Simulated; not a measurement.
# Cs2IrCl6 (started from the K2PtCl6 type) (Fm-3m): how robust is the cRPA U?, part 2 of 2

Wanted: the sensitivity and cost of U and J for Cs2IrCl6 (started from the K2PtCl6 type) (Fm-3m).

Constrained RPA on LDA, plane waves, PAW.

So far. Step 3 (Changed: 4×4×4 mesh): On the Ir t2g shell, screening brings the on-site interaction from 8.8 eV down to U = 2.69 eV. Step 4 (Changed: accuracy low): On the Ir t2g shell, screening brings the on-site interaction from 9.1 eV down to U = 2.77 eV.

The structure was built from a prototype and need not be the compound's stable phase.

### Step 6. Changed: volume +3 %

The cell differs from the one that the last finished run ended in (a 6.924 → 6.993 Å, b 6.924 → 6.993 Å, c 6.924 → 6.993 Å).

input.yaml

```yaml
crystal:
  lattice:
    - [4.9446481749, 0.0, 4.9446481749]
    - [4.9446481749, 4.9446481749, 0.0]
    - [0.0, 4.9446481749, 4.9446481749]
  atoms:
    - { symbol: Cs, position: [0.25, 0.25, 0.25] }
    - { symbol: Cs, position: [0.75, 0.75, 0.75] }
    - { symbol: Ir, position: [0.0, 0.0, 0.0] }
    - { symbol: Cl, position: [0.2356019006, 0.2356019006, 0.7643980994] }
    - { symbol: Cl, position: [0.7643980994, 0.7643980994, 0.2356019006] }
    - { symbol: Cl, position: [0.2356019006, 0.7643980994, 0.2356019006] }
    - { symbol: Cl, position: [0.7643980994, 0.2356019006, 0.7643980994] }
    - { symbol: Cl, position: [0.7643980994, 0.2356019006, 0.2356019006] }
    - { symbol: Cl, position: [0.2356019006, 0.7643980994, 0.7643980994] }
kpoints:
  mp_grid: { grid: [4, 4, 4] }
hamiltonian:
  xc: lda
scf:
  occupations: { method: gaussian, width: 0.08 }
  n_extra_bands: 19
  max_iter: 150
  lower_state_search: "off"
output:
  crpa:
    kmesh: [2, 2, 2]
    target_bands: [v3, v1]
    projections: [{ species: Ir, l: d, shell: 5, orbitals: [dxz, dyz, dxy] }]
  local_orbitals:
    kmesh: [4, 4, 4]
    orbitals: [{ species: Ir, l: d, shell: 5, orbitals: [dxz, dyz, dxy] }]
    window: { bands: [v3, v1] }
    seedname: lo
```

The run is started by

```console
> dft run input.yaml --threads 4 --pin off --max-ram 14745MiB --backend cpu --events-out ev --progress --plain --runs-dir out
```

Numbers of over 12 decimals in the logs are rounded to 6 here.

Output:

```text
[...]
Crystal: 9 atoms, lattice volume = 241.789 Å³
Basis set: ecut = 420 eV, 4693 PW (Γ)
Bands: 58, of which v1, the nominal top of the filled ones, is band 39 counted from 1 (38 counted from 0)
Symmetry: 48 space group operations
[...]
k-points: 8 of 64
[...]
k-point 7: bands = [... 35 lower, 3.2718, 4.2813, 4.2813, 4.5455, 6.6374, 7.1673, 11.5606, 11.6881, ... 15 higher]
[...]
χ-basis size per q: N_G = 846..893
[...]
Site 2, 5D, 3 of 5 d orbitals (Wannier functions 1, 2, 3; wannier90's mr 2, 3, 5):
      screened: U = 2.8256 eV, U' = 2.3327 eV, J = 0.1768 eV
      screened, to within: U = 7.5e-3 eV, U' = 7.5e-3 eV, J = 4.8e-4 eV
      bare: V = 9.1713 eV, V' = 8.3917 eV, J = 0.2564 eV
[...]
[key lines of the parts left out:]
SCF converged after 9 iterations
Free energy (F): -28948.889209 eV
Fermi energy:    4.470908 eV
```

Elapsed: 24 s, on 4 threads of Arm Neoverse V1, shared host; peak memory 1.1 GiB; 87 s of CPU time.

This step gave:

```
U                                                 : 2.826 eV
U prime (inter-orbital)                           : 2.333 eV
J                                                 : 0.1768 eV
bare V                                            : 9.171 eV
bare J                                            : 0.2564 eV
stated bound on U                                 : 0.007481 eV
U over bare V                                     : 0.3081
electrons in the window                           : 5.000
head of the constrained inverse dielectric matrix : 0.2795
least eigenvalue of the projection's overlap      : 0.5175
target functions                                  : 3
bands in the sums                                 : 78
r.m.s. miss of the model bands                    : 0.002730 eV
width of the target bands                         : 0.6390 eV
weight of the projected orbitals in the window    : 0.5335
```

On the Ir t2g shell, screening brings the on-site interaction from 9.2 eV down to U = 2.83 eV.

### Step 7. Changed: volume -3 %

The cell differs from the one that the last finished run ended in (a 6.993 → 6.854 Å, b 6.993 → 6.854 Å, c 6.993 → 6.854 Å).

Edit input.yaml of step 6 so:

```diff
@@ -2,5 +2,5 @@
   lattice:
-    - [4.9446481749, 0.0, 4.9446481749]
-    - [4.9446481749, 4.9446481749, 0.0]
-    - [0.0, 4.9446481749, 4.9446481749]
+    - [4.8467084849, 0.0, 4.8467084849]
+    - [4.8467084849, 4.8467084849, 0.0]
+    - [0.0, 4.8467084849, 4.8467084849]
   atoms:
```

Output:

```text
[...]
Crystal: 9 atoms, lattice volume = 227.704 Å³
Basis set: ecut = 420 eV, 4477 PW (Γ)
Bands: 58, of which v1, the nominal top of the filled ones, is band 39 counted from 1 (38 counted from 0)
Symmetry: 48 space group operations
[...]
k-points: 8 of 64
[...]
k-point 7: bands = [... 35 lower, 3.9335, 4.9964, 4.9964, 5.2955, 7.5448, 8.1513, 12.4417, 12.4532, ... 15 higher]
[...]
χ-basis size per q: N_G = 790..869
[...]
Site 2, 5D, 3 of 5 d orbitals (Wannier functions 1, 2, 3; wannier90's mr 2, 3, 5):
      screened: U = 2.7446 eV, U' = 2.2624 eV, J = 0.1705 eV
      screened, to within: U = 7.3e-3 eV, U' = 7.3e-3 eV, J = 4.8e-4 eV
      bare: V = 9.0436 eV, V' = 8.2730 eV, J = 0.2463 eV
[...]
[key lines of the parts left out:]
SCF converged after 9 iterations
Free energy (F): -28948.883873 eV
Fermi energy:    5.213764 eV
```

The job ended after 25 s (4 threads; peak memory 1 GiB).

This step gave:

- U: 2.745 eV
- U prime (inter-orbital): 2.262 eV
- J: 0.1705 eV
- bare V: 9.044 eV
- bare J: 0.2463 eV
- stated bound on U: 0.007245 eV
- U over bare V: 0.3035
- electrons in the window: 5.000
- head of the constrained inverse dielectric matrix: 0.2690
- least eigenvalue of the projection's overlap: 0.4935
- target functions: 3
- bands in the sums: 78
- r.m.s. miss of the model bands: 0.003416 eV
- width of the target bands: 0.7354 eV
- weight of the projected orbitals in the window: 0.5181

On the Ir t2g shell, screening brings the on-site interaction from 9.0 eV down to U = 2.74 eV.

### Step 8. Side by side

Times are wall times on 4 threads of Arm Neoverse V1, shared host, good to a factor of about two.

```csv
run,bare V (eV),U (eV),J (eV),bound on U (eV),width (eV),time
target window,9.11,2.787,0.174,0.0073,0.68,24 s
4×4×4 mesh,8.80,2.685,0.168,0.0076,0.68,2.4 min
accuracy low,9.11,2.773,0.173,0.0718,0.68,13 s
volume +3 %,9.17,2.826,0.177,0.0075,0.64,24 s
volume -3 %,9.04,2.745,0.170,0.0072,0.74,25 s
```

### Step 9. Results

| Quantity | Value |
| --- | --- |
| target window | U 2.79 eV, J 0.17 eV |
| 4×4×4 mesh | U 2.69 eV, J 0.17 eV |
| accuracy low | U 2.77 eV, J 0.17 eV |
| volume +3 % | U 2.83 eV, J 0.18 eV |
| volume -3 % | U 2.74 eV, J 0.17 eV |

In words: 4×4×4 mesh moves U by −0.10 eV at 6.2 times the time. Accuracy low moves U by −0.01 eV (within the solver's bounds, for the mean over orbitals). Volume +3 % moves U by +0.04 eV. Volume -3 % moves U by −0.04 eV. The printed bound covers the solver alone, not the mesh. The parent state is non-magnetic and the interaction static (zero frequency); U depends on the window and the orbitals, so it belongs to this model alone. Spin-orbit coupling, which is strong for atoms this heavy, is left out. Coarse meshes can leave U off its limit, most where the target bands are metallic.

[Paths, hosts, dates, memory and timing lines, banners, echoed tables and standing remarks are left out of the program output.]

[Logs are printed without paths, hosts, clocks, repeated set-up lines and the standing remarks that a program may print on its own settings, such as how far it seeks lower states.]

[Runs of the session that timed out or met a known fault of the program may be left out.]

[Hosts, paths, dates, database ids (printed as entryN), source tags and the programs' standing remarks are cut or masked in the printed files.]
